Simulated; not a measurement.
# Scatterers in a linear C chain, part 6 of 6

Aim: how strongly do single defects scatter electrons in this chain?

DFT PBEsol, plane waves, PAW; relaxation of a chain's period (the session's first sound run).

So far, conductance of the junction (G₀): step 5 (the open system, 18 atoms, spin collinear, defect OH placed at the side, top …) 1.01; step 7 (transmission between the leads, 16 atoms, spin none, defect one atom moved …) 1.66; step 10 (transmission, 16 atoms, spin collinear, defect one C replaced by Y) 0.336.

### Step 12. A repeat with changed settings: output.transmission.reduced_basis = false

This step: DFT PBEsol, plane waves, PAW; transmission of a junction in a chain; changed: output.transmission.reduced_basis = false.

System of this step: linear C chain, OH placed at the side, top site. The cell holds 18 atoms: 16 C, 1 O and 1 H. Cell: a = 7.500 Å, b = 7.500 Å, c = 20.498 Å, α = 90.0°, β = 90.0°, γ = 90.0°. Regions: held atoms, 7 atoms (7 C); free atoms, 11 atoms (9 C, 1 O and 1 H). Vacuum lies along a. The structure's axis is c.

The atoms of the transmission run (OH placed at the side, top site) are kept and the input is varied, to see whether the result depends on it. The ELF is not written this time.

Input file input.yaml:

```yaml
crystal:
  lattice:
    - [7.5, 0.0, 0.0]
    - [0.0, 7.5, 0.0]
    - [0.0, 0.0, 20.4980740398]
  atoms:
    - { symbol: C, position: [0.5, 0.5, 0.0] }
    - { symbol: C, position: [0.5, 0.5, 0.0625] }
    - { symbol: C, position: [0.5, 0.5, 0.125] }
    - { symbol: C, position: [0.5, 0.5, 0.1875] }
    - { symbol: C, position: [0.5, 0.5020991063, 0.251239235], spin: -0.08 }
    - { symbol: C, position: [0.5, 0.5071252383, 0.313374244], spin: 0.18 }
    - { symbol: C, position: [0.5, 0.5251531332, 0.3774273753], spin: -0.07 }
    - { symbol: C, position: [0.5, 0.5457420562, 0.4384614586], spin: 0.16 }
    - { symbol: C, position: [0.5, 0.6224342854, 0.5000444639], spin: -0.07 }
    - { symbol: C, position: [0.5, 0.5437698859, 0.5612244832], spin: 0.16 }
    - { symbol: C, position: [0.5, 0.5249837574, 0.6225852827], spin: -0.07 }
    - { symbol: C, position: [0.5, 0.5076809317, 0.6865796662], spin: 0.17 }
    - { symbol: C, position: [0.5, 0.5024575761, 0.748839916], spin: -0.08 }
    - { symbol: C, position: [0.5, 0.5, 0.8125] }
    - { symbol: C, position: [0.5, 0.5, 0.875] }
    - { symbol: C, position: [0.5, 0.5, 0.9375] }
    - { symbol: O, position: [0.5, 0.8051333863, 0.498349285] }
    - { symbol: H, position: [0.5, 0.8475899698, 0.5434650013] }
magnetization:
  spin_polarized: true
kpoints:
  mp_grid: { grid: [1, 1, 6] }
scf:
  occupations: { method: fermi_dirac, width: 0.05 }
hamiltonian:
  xc: pbesol
output:
  transmission:
    e_range: [-2, 2]
    de: 0.035
    kmesh: [1, 1]
    reduced_basis: false
    leads: [[15, 0]]
  dos: { projected: true, e_range: [-4, 3] }
  write_potential: true
  write_density: true
  volumetric_format: npy
```

Run with:

```bash
> dft run input.yaml --threads 4 --pin off --max-ram 8192MiB --backend cpu --events-out ev --progress --plain --runs-dir out
```

Numbers of over 12 decimals in the logs are rounded to 6 here.

Output:

```text
[...]
Crystal: 18 atoms, lattice volume = 1153.017 Å³
Basis set: ecut = 420 eV, 22581 PW (Γ)
Bands: 55, of which v1, the nominal top of the filled ones, is band 36 counted from 1 (35 counted from 0)
Symmetry: 2 space group operations
[...]
k-points: 4 of 6 (time reversal used)
[...]
Starting moments: Σ|m| = 1.04 μB on 9 of 18 sites
[...]
SCF iter   1: F=—  HF=-4516.981866 eV  |F-HF|=—  |Δ(HF+E_count)|=         —  Δρ=2.59e-2 (↑2.58e-2 ↓2.59e-2)  dr2=3.05e1  dr2_m=1.14e-2  M=0.337 μB ∫|m|=0.615 μB  β_m=0.30  ethr=3.10e-3  ⟨swp⟩=6.0  Hψ=2119  notcnv=0  defer=20
[...]
SCF iter  18: F=-4505.029313 eV  HF=-4505.029313 eV  |F-HF|=1.00e-9  |Δ(HF+E_count)|=   3.02e-9  Δρ=1.59e-7 (↑1.52e-7 ↓1.59e-7)  dr2=9.91e-10  dr2_m=6.89e-11  M=0.928 μB ∫|m|=1.805 μB  ethr=4.56e-12  ⟨swp⟩=4.2  Hψ=1205  notcnv=0
SCF 1 converged in 18 iterations: F = -4505.029313 eV  dr2 = 9.91e-10
[...]
transmission: 6 of 60 steps passed
transmission: 14 of 60 steps passed
[...]
transmission: 60 of 60 steps passed
[...]
SCF converged after 18 iterations
Magnetization: 0.9284 μB (35.9642 up, 35.0358 down)
Absolute magnetization: 1.8063 μB (∫|ρ↑−ρ↓|, with the PAW one-centre terms)
[...]
Per-site moments (μB) at R_I (Å): [(-0.026017, 0.528466), (0.058135, 0.528466), (-0.025467, 0.528466), (0.059637, 0.528466), (-0.024005, 0.525610), (0.055623, 0.525610), (-0.019855, 0.519987), (0.051943, 0.519987), (-0.017653, 0.565407), (0.051064, 0.522079), (-0.019353, 0.522079), (0.054769, 0.526687), (-0.023703, 0.526687), (0.058607, 0.528466), (-0.025229, 0.528466), (0.057824, 0.528466), (0.00238943, 0.403454), (0.000581431, 0.403454)]
Free energy (F): -4505.029313 eV
[...]
Internal energy: -4504.998004 eV  (E = F + TS)
E sigma→0 (E₀):  -4505.013658 eV
Entropy (-TS):   -0.031309 eV (-1.739 meV/atom)
Fermi energy:    -3.622794 eV
[...]
--- Band table (eV; the first three rows and the last of 8) ---
  k-point 0 ↑: bands = [... 32 lower, -5.4997, -5.1329, -3.7582, -3.7167, -3.4441, -2.5202, -0.9562, -0.8488, ... 15 higher]
  k-point 1 ↑: bands = [... 32 lower, -5.3713, -5.0761, -3.9932, -3.8161, -3.1455, -2.4542, -1.3418, -0.9361, ... 15 higher]
  k-point 2 ↑: bands = [... 32 lower, -5.1223, -4.9645, -4.3362, -3.9316, -2.7278, -2.3185, -1.8086, -1.1027, ... 15 higher]
  k-point 3 ↓: bands = [... 32 lower, -4.8974, -4.7812, -4.4628, -3.6196, -2.3078, -2.1440, -2.0836, -1.0643, ... 15 higher]
--- Transmission ---
  basis      : 497 plane waves across, 30 finite elements along
  points     : 1, standing for a mesh of 1 x 1
[...]
filled         : 3.0 meV under the level at which it is neutral
    channels       : 2.000000e0 up, 2.000000e0 down
[...]
junction   : crystal 0 to crystal 0, 0.11 to 19.33 Å
    transmission   : 9.378815e-1 up, 1.078086e0 down
    conductance    : 1.3892e14 S/m² at 300 K (1.3893e14 on every other energy)
[...]
resistance     : 3.5340e-3 Ω µm² beyond half of each lead's own
```

Wall time 6.2 min (4 threads of Arm Neoverse V2, shared host); peak memory 3.1 GiB.

This step gave:

```
energy at zero smearing                                       : -4505.0137 eV
total moment                                                  : 0.9284 μB
absolute moment                                               : 1.806 μB
transmission at the energy nearest the Fermi level, spin up   : 0.9379
transmission at the energy nearest the Fermi level, spin down : 1.078
step of the lead's Hamiltonian                                : 68.4 meV
conductance of the junction                                   : 1.009 G₀
```

Table of transmission by energy, zero at the Fermi level:

| energy (eV) | spin up | spin down |
| --- | --- | --- |
| -2.00 | 0.579 | 0.544 |
| -1.90 | 0.619 | 0.549 |
| -1.79 | 0.656 | 0.554 |
| -1.69 | 0.691 | 0.561 |
| -1.58 | 0.722 | 0.571 |
| -1.48 | 0.749 | 0.586 |
| -1.37 | 0.772 | 0.607 |
| -1.23 | 0.796 | 0.646 |
| -1.12 | 0.809 | 0.684 |
| -1.02 | 0.820 | 0.728 |
| -0.92 | 0.829 | 0.777 |
| -0.81 | 0.837 | 0.830 |
| -0.70 | 0.844 | 0.883 |
| -0.60 | 0.852 | 0.934 |
| -0.49 | 0.862 | 0.979 |
| -0.39 | 0.874 | 1.02 |
| -0.28 | 0.888 | 1.04 |
| -0.18 | 0.905 | 1.06 |
| -0.07 | 0.924 | 1.07 |
| -0.01 | 0.938 | 1.08 |
| 0.07 | 0.952 | 1.08 |
| 0.17 | 0.974 | 1.08 |
| 0.28 | 0.996 | 1.09 |
| 0.38 | 1.02 | 1.09 |
| 0.48 | 1.03 | 1.09 |
| 0.59 | 1.05 | 1.10 |
| 0.69 | 1.06 | 1.11 |
| 0.80 | 1.06 | 1.11 |
| 0.91 | 1.07 | 1.12 |
| 0.94 | 1.07 | 1.12 |
| 1.01 | 1.07 | 1.13 |
| 1.11 | 1.06 | 1.13 |
| 1.22 | 1.06 | 1.14 |
| 1.36 | 1.05 | 1.14 |
| 1.47 | 1.05 | 1.14 |
| 1.57 | 1.05 | 1.14 |
| 1.68 | 1.05 | 1.14 |
| 1.78 | 1.05 | 1.13 |
| 1.89 | 1.05 | 1.13 |
| 1.99 | 1.05 | 1.13 |

Open channels of the lead against energy, zero at the Fermi level:

| energy (eV) | spin up | spin down |
| --- | --- | --- |
| -2.000 | 2 | 2 |
| -1.790 | 2 | 2 |
| -1.615 | 2 | 2 |
| -1.405 | 2 | 2 |
| -1.195 | 2 | 2 |
| -0.985 | 2 | 2 |
| -0.810 | 2 | 2 |
| -0.600 | 2 | 2 |
| -0.390 | 2 | 2 |
| -0.215 | 2 | 2 |
| -0.005 | 2 | 2 |
| 0.205 | 2 | 2 |
| 0.415 | 2 | 2 |
| 0.590 | 2 | 2 |
| 0.800 | 2 | 2 |
| 1.010 | 2 | 2 |
| 1.185 | 2 | 2 |
| 1.395 | 2 | 2 |
| 1.605 | 2 | 2 |
| 1.815 | 2 | 2 |

It took 6.2 min against 39 s for the run it varies, and the conductance is 1.01 G₀ against 1.01 G₀.

The total moment, absolute moment, transmission at the energy nearest the Fermi level, spin up and transmission at the energy nearest the Fermi level, spin down stay within 0.2 % plus 0.001 of the run it varies.

### Step 13. Outcome

```yaml
conductance_of_the_perfect_wire: 2.00 G₀
conductance_oh_placed_at_the_side_top_site: 1.01 G₀
thermopower_oh_placed_at_the_side_top_site: -0.928 μV/K
conductance_one_atom_moved_sideways_not_relaxed: 1.66 G₀
thermopower_one_atom_moved_sideways_not_relaxed: 0.734 μV/K
conductance_one_c_replaced_by_y: 0.336 G₀
thermopower_one_c_replaced_by_y: -9.23 μV/K
```

The lowest conductance comes with one C replaced by Y (0.336 G₀) and the highest with one atom moved sideways, not relaxed (1.66 G₀). With OH placed at the side, top site, 50 % of the conductance of that run's own lead (2.00 G₀) is left. With one atom moved sideways, not relaxed, 83 % of the conductance of that run's own lead (2.00 G₀) is left. With one C replaced by Y, 17 % of the conductance of that run's own lead (2.00 G₀) is left, so it blocks most of the current. Transport is coherent and elastic here: the atoms are frozen, so scattering by vibrations plays no part. Adsorbates are named by the site where they were placed; the distances after each relaxation show where they ended. The free region is short: held atoms still bear up to 1.0 eV/Å after a relaxation. No search over magnetic orders was made; another may lie lower. In 3 runs the program finds the step of the lead's Hamiltonian too large, so longer leads may change the transmission. One term of the program's error estimate for a conductance, of a junction or of the perfect wire, reaches 16 % in this session. The program marked the mesh across the current as unconverged (a run): one point across may be too few, as where atoms come near their images or a face has no vacuum. The lead's cell of one atom keeps the chain straight and evenly spaced; a zigzag or dimerised form may lie lower.

[Logs are printed without paths, hosts, clocks, repeated set-up lines and the standing remarks that a program may print on its own settings, such as how far it seeks lower states.]

[Hosts, paths, dates, database ids (printed as entryN), source tags and the programs' standing remarks are cut or masked in the printed files.]
